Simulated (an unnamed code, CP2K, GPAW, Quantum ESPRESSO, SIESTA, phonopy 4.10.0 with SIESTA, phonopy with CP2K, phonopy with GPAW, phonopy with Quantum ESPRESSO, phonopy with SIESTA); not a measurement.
# YGaTe3 (Pm-3m): frozen phonons in the unit cell, part 2 of 2

Is this structure of YGaTe3 (Pm-3m) stable at the zone centre, and do the programs agree?

Quantum ESPRESSO 7.5; DFT LDA, scalar-relativistic, plane waves, JTH PAW pseudopotentials (first level; the others are named where they enter).

So far, highest optical zone-centre mode (no LO-TO term) (cm⁻¹): step 5 (from forces to phonons, Quantum ESPRESSO LDA (own cell)) 222; step 8 (force constants by phonopy, GPAW LDA (own cell)) 225; step 11 (from forces to phonons, CP2K LDA DZVP-MOLOPT-SR-GTH) 223.

The structure was built from a prototype and need not be the compound's stable phase.

## 13. Forces on displaced atoms, SIESTA LDA DZP

Strictly confined atomic orbitals (DZP) keep the basis small; forces then carry an error of the basis and a ripple from the real-space grid.

This step: DFT LDA, numerical atomic orbitals (DZP), PseudoDojo norm-conserving pseudopotentials converted to PSML (SIESTA 5.4.2).

The input, forces.py:

```python
import os
import numpy as np
from ase.io import read, write
from ase.units import Rydberg
from ase.calculators.siesta import Siesta
from ase.calculators.siesta.parameters import Species
from glob import glob

def calculator(label):
    return Siesta(label='siesta', directory=label, command='mpirun -n 4 siesta < PREFIX.fdf > PREFIX.out', xc='PW92', basis_set='DZP',
                  energy_shift=0.02 * Rydberg, mesh_cutoff=800 * Rydberg, spin='non-polarized', pseudo_path=os.path.abspath('pseudo'), symlink_pseudos=True,
                  species=[Species(symbol=e, basis_set='DZP', pseudopotential=e + '.psml') for e in ['Y', 'Ga', 'Te']],
                  fdf_arguments={'kgrid.MonkhorstPack': ['8 0 0 0.0', '0 8 0 0.0', '0 0 8 0.0'], 'SCF.DM.Tolerance': 1e-6, 'MaxSCFIterations': 200, 'SCF.MustConverge': True,
                                 'ElectronicTemperature': '0.1 eV', 'SCF.Mixer.Weight': 0.2, 'SCF.Mixer.History': 8, 'Diag.ParallelOverK': True,
                                 'Grid.CellSampling': ['0.5 0.5 0.0', '0.5 0.0 0.5', '0.0 0.5 0.5']})

forces = []
for name in sorted(glob('POSCAR-*')):
    atoms = read(name, format='vasp')
    atoms.calc = calculator(name.replace('POSCAR', 'disp'))
    forces.append(atoms.get_forces())
    print(name, 'energy', round(atoms.get_potential_energy(), 6), 'eV  largest force', round(float(abs(forces[-1]).max()), 5), 'eV/A', flush=True)
np.save('forces.npy', np.array(forces))
```

The input, POSCAR:

```
Y  Ga Te
 1.0000000000000000
     5.2322858000000005    0.0000000000000000    0.0000000000000000
     0.0000000000000000    5.2322858000000005    0.0000000000000000
     0.0000000000000000    0.0000000000000000    5.2322858000000005
 Y   Ga  Te 
   1   1   3
Direct
  0.0000000000000000  0.0000000000000000  0.0000000000000000
  0.5000000000000000  0.5000000000000000  0.5000000000000000
  0.5000000000000000  0.5000000000000000  0.0000000000000000
  0.5000000000000000  0.0000000000000000  0.5000000000000000
  0.0000000000000000  0.5000000000000000  0.5000000000000000
```

The input, displace.py:

```python
import phonopy
from phonopy.interface.calculator import read_crystal_structure, write_supercells_with_displacements

cell, info = read_crystal_structure('POSCAR', interface_mode='vasp')
ph = phonopy.Phonopy(cell, supercell_matrix=[1, 1, 1], primitive_matrix='P')
ph.generate_displacements(distance=0.02)
write_supercells_with_displacements('vasp', ph.supercell, ph.supercells_with_displacements)
ph.save('phonopy_disp.yaml')
print(len(ph.supercells_with_displacements), 'displaced supercells of', len(ph.supercell), 'atoms')
```

On the command line:

```bash
> python displace.py
> python forces.py
```

Numbers from this step:

```yaml
net_force_left_over_by_displaced_cell: 9.00e-5, 5.80e-4, 1.00e-5 eV/Å
```

The largest force components lie between 0.053 and 0.20 eV/Å.

## 14. From forces to phonons, SIESTA LDA DZP

The input, phonons.py:

```python
import numpy as np
import phonopy

ph = phonopy.load('phonopy_disp.yaml', produce_fc=False, is_nac=False)
f = np.load('forces.npy')
ph.forces = f - f.mean(axis=1, keepdims=True)
ph.produce_force_constants()
ph.symmetrize_force_constants()
ph.run_qpoints([[0, 0, 0]])
print('THz', np.round(ph.qpoints.frequencies[0], 3))
ph.set_irreps([0, 0, 0], degeneracy_tolerance=0.05)
ph.show_irreps()
```

On the command line:

```bash
> python phonons.py
```

Numbers from this step:

```yaml
highest_optical_zone_centre_mode_no_lo_to_term: 244.1 cm⁻¹
lowest_optical_zone_centre_mode: -112.3 cm⁻¹
```

No LO-TO term; unit eigenvectors of the mass-weighted matrix. Modes at Γ, with each element's share of the kinetic energy (negative means imaginary):

```csv
mode,frequency (cm⁻¹),symmetry,Y %,Ga %,Te %
1,-112.3,T1u,66,2,33
2,-112.3,T1u,66,2,33
3,-112.3,T1u,66,2,33
4,-89.3,T2u,0,0,100
5,-89.3,T2u,0,0,100
6,-89.3,T2u,0,0,100
7,0.0,T1u,16,13,71
8,0.0,T1u,16,13,71
9,0.0,T1u,16,13,71
10,23.8,T1u,18,39,43
11,23.8,T1u,18,39,43
12,23.8,T1u,18,39,43
13,244.1,T1u,0,46,54
14,244.1,T1u,0,46,54
15,244.1,T1u,0,46,54
```

The highest optical mode goes from 222 cm⁻¹ in the first level to 244 cm⁻¹ in the same cell.

## 15. Side by side: Quantum ESPRESSO LDA JTH PAW 50 (own cell) and SIESTA LDA DZP

Worked out from the results:

```yaml
root_mean_square_difference: 13.99 cm⁻¹
largest_difference: 22.42 cm⁻¹
```

Optical modes, paired by symmetry label. Frequencies side by side, by row:

```csv
q (reciprocal lattice),mode,Quantum ESPRESSO LDA JTH PAW 50 (own cell) (cm⁻¹),SIESTA LDA DZP (cm⁻¹)
0 0 0,1,-109.2,-112.3
0 0 0,2,-109.2,-112.3
0 0 0,3,-109.2,-112.3
0 0 0,4,-85.56,-89.32
0 0 0,5,-85.56,-89.32
0 0 0,6,-85.56,-89.32
0 0 0,10,39.77,23.75
0 0 0,11,39.77,23.75
0 0 0,12,39.77,23.75
0 0 0,13,221.7,244.1
0 0 0,14,221.7,244.1
0 0 0,15,221.7,244.1
```

The largest difference on the solved modes is 22.4 cm⁻¹, 10 % of the first level's highest frequency, on a mode that goes from 222 to 244 cm⁻¹.

## 16. The ladder

Results are set side by side.

Optical modes at the zone centre, no LO-TO term. Levels:

```csv
level,volume (Å³/atom),highest (cm⁻¹),median (cm⁻¹),lowest optical (cm⁻¹),imaginary modes
Quantum ESPRESSO LDA JTH PAW 50 (own cell),28.65,221.7,-22.9,-109.2,6
GPAW LDA 600 (own cell),28.58,224.7,-21.8,-109.4,6
CP2K LDA DZVP-MOLOPT-SR-GTH 1200,28.65,223.3,-19.6,-110.2,6
SIESTA LDA DZP,28.65,244.1,-32.8,-112.3,6
```

The highest mode spans 221.7 to 244.1 cm⁻¹ over the rows.

## 17. What came out

```json
{
  "space group after relaxation": "Pm-3m",
  "highest and lowest optical mode, Quantum ESPRESSO LDA JTH PAW 50 (own cell)": "222 and -109 cm⁻¹",
  "highest and lowest optical mode, GPAW LDA 600 (own cell)": "225 and -109 cm⁻¹",
  "highest and lowest optical mode, CP2K LDA DZVP-MOLOPT-SR-GTH 1200": "223 and -110 cm⁻¹",
  "highest and lowest optical mode, SIESTA LDA DZP": "244 and -112 cm⁻¹",
  "highest optical zone-centre mode (no LO-TO term) (first level)": "221.7 cm⁻¹"
}
```

What this shows: With Quantum ESPRESSO LDA the optical modes of YGaTe3 at the zone centre run from 109i to 222 cm⁻¹, so the structure is a saddle point at this level. In the first level's cell, CP2K LDA DZVP-MOLOPT-SR-GTH 1200 misses Quantum ESPRESSO LDA JTH PAW 50 by 1.4 %, and SIESTA LDA DZP, the farthest, misses it by 6.3 % of its highest frequency (root mean square). Each in its own relaxed cell, GPAW LDA 600 misses Quantum ESPRESSO LDA JTH PAW 50 by 0.78 % of its highest frequency (root mean square). Of the further levels GPAW LDA 600 (own cell) and CP2K LDA DZVP-MOLOPT-SR-GTH 1200 stand closest, 1.1 % apart by the same measure. Imaginary modes count as negative numbers here; near zero a small change of the force constants moves a frequency far, so these shares overstate differences in soft modes and another measure could rank the levels otherwise. Every level has imaginary modes at the zone centre, so this structure is a saddle point. These are harmonic frequencies at zero temperature: anharmonic shifts and linewidths and thermal expansion are left out. Spin-orbit coupling is left out, which can matter for the heavy elements here. In a metal the frequencies hang on the k mesh and the smearing, most of all near Kohn anomalies. The unnamed code's run uses PAW files made for PBE under another functional. The structure is a hypothetical one, built on a prototype. The electrons are smeared by 0.0999611 and 0.1 eV in the forces, which acts like an electron temperature; in a metal or semimetal, modes can move by several per cent with it and with the k mesh.

[Host names and launcher messages were left out of these logs when they were recorded.]

[Logs are printed without paths, hosts, clocks, repeated set-up lines and the standing remarks that a program may print on its own settings, such as how far it seeks lower states.]

[Hosts, paths, dates, database ids (printed as entryN), source tags and the programs' standing remarks are cut or masked in the printed files.]
